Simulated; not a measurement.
# Ru(0001) + 1 layer Ir(111) / 4.0 Å vacuum / Ru(0001) under bias

Aim: the current through Ru(0001) + 1 layer Ir(111) / 4.0 Å vacuum / Ru(0001) against voltage, with the density solved under bias.

Main program and level: unnamed code; plane-wave DFT, PBE, PAW files; density and current solved under bias between two reservoirs (Landauer), atoms on ideal sites; PAW set soft_1.

The cell holds 25 atoms: 24 Ru and 1 Ir. Its edges and angles: a = 2.706 Å, b = 2.706 Å, c = 67.287 Å, α = 90.0°, β = 90.0°, γ = 120.0°. It derives from Ru and Ir. Regions: left lead, 13 atoms (12 Ru and 1 Ir); right lead, 12 atoms (12 Ru). Vacuum lies along c.

| Quantity | Value |
| --- | --- |
| conductance at 0 V | 3.1e14 S/m² |
| current density at -1 V | -2.59e14 A/m² |
| current density at -0.5 V | -1.45e14 A/m² |
| current density at 0.5 V | 1.47e14 A/m² |
| current density at 1 V | 2.49e14 A/m² |
| voltage drop at 1 V | 0.805 V |

**Reading.** The junction passes 2.5e14 A/m² at 1 V and has a conductance of 3.1e14 S/m² at 0 V. With 0.25 G0 per surface cell the junction lies between tunnelling and contact. 80.5 % of the bias falls between the cuts in the two leads at 1 V, the rest at the reservoirs. From 0.5 to 1 V in size, I/V changes by a factor of 0.85 on the positive branch (sublinear) and 0.90 on the negative one (near linear). At ±1 V the two directions differ by 4.1 % (3.0 % on the half mesh), too little to show a rectification. The leads' potential fails to repeat by up to 108 meV, more than the few hundredths of an eV wanted. On every other k-point the current differs by up to 6.1 % (at -1 V), a sign, though no proof, that the mesh serves. Spin-orbit coupling is left out, which matters for Ir. Ir(111) is compressed by 0.33 % in plane to fit Ru(0001).

What was the input of the first run?

A: The input that was run:

Input file input.yaml:

```yaml
crystal:
  lattice:
    - [2.7058, 0.0, 0.0]
    - [-1.3529, 2.3432915376, 0.0]
    - [0.0, 0.0, 67.2871537296]
  atoms:
    - { symbol: Ru, position: [0.3333333333, 0.6666666667, 0.1040317447] }
    - { symbol: Ru, position: [0.6666666667, 0.3333333333, 0.1358498538] }
    - { symbol: Ru, position: [0.3333333333, 0.6666666667, 0.167667963] }
    - { symbol: Ru, position: [0.6666666667, 0.3333333333, 0.1994860721] }
    - { symbol: Ru, position: [0.3333333333, 0.6666666667, 0.2313041812] }
    - { symbol: Ru, position: [0.6666666667, 0.3333333333, 0.2631222903] }
    - { symbol: Ru, position: [0.3333333333, 0.6666666667, 0.2949403995] }
    - { symbol: Ru, position: [0.6666666667, 0.3333333333, 0.3267585086] }
    - { symbol: Ru, position: [0.3333333333, 0.6666666667, 0.3585766177] }
    - { symbol: Ru, position: [0.6666666667, 0.3333333333, 0.3903947268] }
    - { symbol: Ru, position: [0.3333333333, 0.6666666667, 0.422212836] }
    - { symbol: Ru, position: [0.6666666667, 0.3333333333, 0.4540309451] }
    - { symbol: Ir, position: [0.0, 0.0, 0.4865223436] }
    - { symbol: Ru, position: [0.3333333333, 0.6666666667, 0.5459690549] }
    - { symbol: Ru, position: [0.6666666667, 0.3333333333, 0.577787164] }
    - { symbol: Ru, position: [0.3333333333, 0.6666666667, 0.6096052732] }
    - { symbol: Ru, position: [0.6666666667, 0.3333333333, 0.6414233823] }
    - { symbol: Ru, position: [0.3333333333, 0.6666666667, 0.6732414914] }
    - { symbol: Ru, position: [0.6666666667, 0.3333333333, 0.7050596005] }
    - { symbol: Ru, position: [0.3333333333, 0.6666666667, 0.7368777097] }
    - { symbol: Ru, position: [0.6666666667, 0.3333333333, 0.7686958188] }
    - { symbol: Ru, position: [0.3333333333, 0.6666666667, 0.8005139279] }
    - { symbol: Ru, position: [0.6666666667, 0.3333333333, 0.832332037] }
    - { symbol: Ru, position: [0.3333333333, 0.6666666667, 0.8641501462] }
    - { symbol: Ru, position: [0.6666666667, 0.3333333333, 0.8959682553] }
kpoints:
  mp_grid: { grid: [8, 8, 1] }
hamiltonian:
  xc: pbe
  pseudopotentials: { kind: paw, paw: { folder: soft_1 } }
scf:
  occupations: { method: fermi_dirac, width: 0.1 }
  max_iter: 80
output:
  current_voltage:
    leads: [[5, 7], [18, 20]]
    bias: [0.5, -0.5, 1.0, -1.0]
    kmesh: [24, 24]
    de: 0.036
    electrode_ends: [12, 13]
  write_potential: true
  write_density: true
  volumetric_format: npy
  elf: true
```

Command:

```console
$ dft run input.yaml --threads 4 --pin off --max-ram 15360MiB --backend cpu --events-out ev --progress --plain --runs-dir out
```

Measured cost of a run of the study that this comes from (SCF and current under bias, PBE, IrRu24, 25 atoms, k-mesh 8×8×1, cutoff 420 eV): 29 min on 4 threads of Arm Neoverse V1, shared host.

[Logs are printed without paths, hosts, clocks, repeated set-up lines and the standing remarks that a program may print on its own settings, such as how far it seeks lower states.]

[Hosts, paths, dates, database ids (printed as entryN), source tags and the programs' standing remarks are cut or masked in the printed files.]
